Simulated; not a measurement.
# Simulated STM of Rh(110)-(2x1)-Pb surface alloy, part 2 of 2

What would an STM show on Rh(110)-(2x1)-Pb surface alloy at several biases?

Plane-wave DFT, PBE, built-in PAW (the session's first sound run).

So far, work function, upper face (eV): step 2 (relaxation, PBE) 4.11; step 3 (images and spectra, PBE) 4.11; step 4 (another functional: hamiltonian.xc = "lda") 4.44.

## (5) Another functional: hamiltonian.xc = "r2scan"

This step: plane-wave DFT, r2SCAN, built-in PAW; Tersoff-Hamann images, but for the change named below.

The geometry is kept and the functional is r2SCAN; other changes against the main runs: but for the change named below files and cutoff 420 → 500.

Contents of input.yaml:

```yaml
crystal:
  lattice:
    - [3.8, 0.0, 0.0]
    - [0.0, 5.374011537, 0.0]
    - [0.0, 0.0, 22.738011537]
  atoms:
    - { symbol: Rh, position: [0.0, 0.0, 0.3738233656] }
    - { symbol: Rh, position: [0.0, 0.5, 0.3738233656] }
    - { symbol: Rh, position: [0.5, 0.25, 0.4329095738] }
    - { symbol: Rh, position: [0.5, 0.75, 0.4329095738] }
    - { symbol: Rh, position: [0.0, 0.0, 0.490626598] }
    - { symbol: Rh, position: [0.0, 0.5, 0.491735608] }
    - { symbol: Rh, position: [0.5, 0.2469208248, 0.5525428137] }
    - { symbol: Rh, position: [0.5, 0.7530791752, 0.5525428137] }
    - { symbol: Rh, position: [0.0, 0.0, 0.60919691] }
    - { symbol: Pb, position: [0.0, 0.5, 0.6322253086] }
kpoints:
  mp_grid: { grid: [16, 12, 1] }
hamiltonian:
  xc: r2scan
scf:
  occupations: { method: fermi_dirac, width: 0.05 }
  convergence: { dr2_threshold: 1.0e-09 }
  n_extra_bands: 22
efield:
  axis: 3
  dipole_correction: true
  ramp_position: 0.97
  ramp_width: 0.06
output:
  band_densities: [{ e_range: [-1.0, 0] }, { e_range: [0, 1.0] }]
  write_potential: true
  write_density: true
  volumetric_format: npy
```

On the command line:

```bash
$ dft run input.yaml --threads 4 --pin off --max-ram 6144MiB --backend cpu --events-out ev --progress --plain --runs-dir out
```

The job ended after 5.1 min (4 threads of Arm Neoverse V2, shared host; peak memory 4.9 GiB).

This step gave:

```yaml
energy_at_zero_smearing: -69653.2598 eV
work_function_upper_face: 4.181 eV
work_function_lower_face: 4.606 eV
dipole_along_the_normal: 0.04800 e·Å
decay_constant_at_minus_1_v: 1.184 Å⁻¹
decay_constant_at_plus_1_v: 1.109 Å⁻¹
step_between_the_vacuum_levels: -0.4254 eV
```

Tip height over the top atom over a1 and a2. Constant current at the density 1.724e-04 e/Å^3, sample bias -1 V.

Ten even steps from '_' (2.80 Å) to '@' (3.23 Å):
```
++++========----::::......__________......::::----========++
++++========----::::....______________....::::----========++
++++++======----::::....______________....::::----======++++
++++++++======----::....______________....::----======++++++
********++++====--::::..______________..::::--====++++******
######******++====--::::..__________..::::--====++******####
%%%%%%######**++++==--::::....__....::::--==++++**######%%%%
@@@@@@%%%%####**++++==--::::......::::--==++++**####%%%%@@@@
@@@@@@@@%%%%####**++==----::::..::::----==++**####%%%%@@@@@@
@@@@@@@@@@%%%%##**++====--::::::::::--====++**##%%%%@@@@@@@@
@@@@@@@@%%%%####**++==----::::..::::----==++**####%%%%@@@@@@
@@@@@@%%%%####**++++==--::::......::::--==++++**####%%%%@@@@
%%%%%%######**++++==--::::....__....::::--==++++**######%%%%
######******++====--::::..__________..::::--====++******####
********++++====--::::..______________..::::--====++++******
++++++++======----::....______________....::----======++++++
++++++======----::::....______________....::::----======++++
++++========----::::....______________....::::----========++
++++========----::::......__________......::::----========++
++++========----::::......__________......::::----========++
```
Columns: a1 from 0 to 0.967; rows upwards: a2 from 0 to 0.95.

Tip height over the top atom over a1 and a2. Constant current at the density 2.310e-04 e/Å^3, sample bias +1 V.

Ten even steps from '0' (2.85 Å) to '9' (3.19 Å):
```
555444332211000000011223344455
554444332211000000011223344445
555444332211000000011223344455
555544332211000000011223344555
666555433221000000012233455566
777665544322110001122344556677
888776654432211111223445667788
998887765443221112234456778889
999988776543322222334567788999
999998776544322222344567789999
999988776543322222334567788999
998887765443221112234456778889
888776654432211111223445667788
777665544322110001122344556677
666555433221000000012233455566
555544332211000000011223344555
555444332211000000011223344455
554444332211000000011223344445
555444332211000000011223344455
555444332211000000011223344455
```
Columns: a1 from 0 to 0.967; rows upwards: a2 from 0 to 0.95.

The work function comes to 4.18 eV, +0.07 eV from the first level.

## (6) Varying the input

This step: plane-wave DFT, PBE, built-in PAW; Tersoff-Hamann images.

A run with a changed input: it repeats the earlier run that gave the images with kpoints.mp_grid.grid from [16, 12, 1] to [4, 3, 1]; its output block differs too.

input.yaml, as its differences from that of step 5:

```diff
@@ -17,5 +17,5 @@
 kpoints:
-  mp_grid: { grid: [16, 12, 1] }
+  mp_grid: { grid: [4, 3, 1] }
 hamiltonian:
-  xc: r2scan
+  xc: pbe
 scf:
```

It took 9.8 s on 4 threads; peak memory 1.3 GiB.

```tsv
quantity	this run	earlier run	difference
work function, upper face (eV)	4.105	4.111	-0.0059
work function, lower face (eV)	4.624	4.650	-0.027
dipole along the normal (e·Å)	0.05851	0.06084	-0.0023
decay constant at -1 V (Å⁻¹)	1.140	1.145	-0.0045
corrugation at -1 V, setpoint from 3 Å (Å)	0.4156	0.4533	-0.038
decay constant at +1 V (Å⁻¹)	1.064	1.075	-0.011
corrugation at +1 V, setpoint from 3 Å (Å)	0.4566	0.3796	0.077
```

What moves beyond 0.01 in its unit (for the dipole 0.5 % and 5e-5 e·Å, for corrugations under 0.1 Å a tenth of their size): corrugation at +1 V, setpoint from 3 Å (+0.077 Å), dipole along the normal (-0.00233 e·Å), corrugation at -1 V, setpoint from 3 Å (-0.0377 Å), work function, lower face (-0.0266 eV) and decay constant at +1 V (-0.0108 Å⁻¹).

The change shows in the results, which are not taken further.

## (7) Varying the input

An input spoilt on purpose, to show how the run answers: it repeats the earlier run that gave the images with efield.ramp_width from 0.06 to 0.9, and scf.max_iter set to 60; its output block differs too.

input.yaml, as its differences from that of step 6:

```diff
@@ -17,3 +17,3 @@
 kpoints:
-  mp_grid: { grid: [4, 3, 1] }
+  mp_grid: { grid: [16, 12, 1] }
 hamiltonian:
@@ -24,2 +24,3 @@
   n_extra_bands: 22
+  max_iter: 60
 efield:
@@ -28,3 +29,3 @@
   ramp_position: 0.97
-  ramp_width: 0.06
+  ramp_width: 0.9
 output:
```

Elapsed: 0.4 s, on 4 threads; peak memory 1.3 GiB.

The program refused the input before any cycle.

The program's message: “Error: efield: ion 0 (Rh) at fractional coordinate 0.3738 along the field axis lies inside the sawtooth ramp with 2 of the planes that the density is read on at each end, [0.9575, 0.8825] — the ramp m …”

The fault put into the input: a ramp so wide that it reaches the atoms.

## (8) Outcome

| Quantity | Value |
| --- | --- |
| work function | 4.11 eV |
| filled states, sample bias -0.3 V, setpoint the mean density at 3 Å | corrugation 0.67 Å, highest over Pb |
| filled states, sample bias -0.3 V, setpoint the mean density at 4.5 Å | corrugation 0.36 Å, highest over Pb |
| filled states, sample bias -1 V, setpoint the mean density at 3 Å | corrugation 0.45 Å, highest over Pb |
| filled states, sample bias -1 V, setpoint the mean density at 4.5 Å | corrugation 0.22 Å, highest over Pb |
| filled states, sample bias -2 V, setpoint the mean density at 3 Å | corrugation 0.57 Å, highest over Pb |
| filled states, sample bias -2 V, setpoint the mean density at 4.5 Å | corrugation 0.28 Å, highest over Pb |
| empty states, sample bias +0.3 V, setpoint the mean density at 3 Å | corrugation 0.68 Å, highest over Pb |
| empty states, sample bias +0.3 V, setpoint the mean density at 4.5 Å | corrugation 0.43 Å, highest over Pb |
| empty states, sample bias +1 V, setpoint the mean density at 3 Å | corrugation 0.38 Å, highest over Pb |
| empty states, sample bias +1 V, setpoint the mean density at 4.5 Å | corrugation 0.13 Å, highest over Pb |
| empty states, sample bias +2 V, setpoint the mean density at 3 Å | corrugation 0.77 Å, highest over Pb |
| empty states, sample bias +2 V, setpoint the mean density at 4.5 Å | corrugation 0.41 Å, highest over Pb |

In words: The bright spots lie over Pb in the filled states and over Pb in the empty states, with corrugations from 0.13 to 0.77 Å. Between 3 and 5 Å the density falls as exp(−2κz) with κ from 0.90 to 1.18 Å⁻¹, so the current drops by a factor of 6.0 to 11 per ångström. The Tersoff-Hamann model takes an s-wave tip and leaves out forces between tip and sample. The in-plane cell was held at the value typed in, not relaxed. Spin-orbit coupling is left out, which matters for the bands of elements this heavy.

[Logs are printed without paths, hosts, clocks, repeated set-up lines and the standing remarks that a program may print on its own settings, such as how far it seeks lower states.]

[Hosts, paths, dates, database ids (printed as entryN), source tags and the programs' standing remarks are cut or masked in the printed files.]
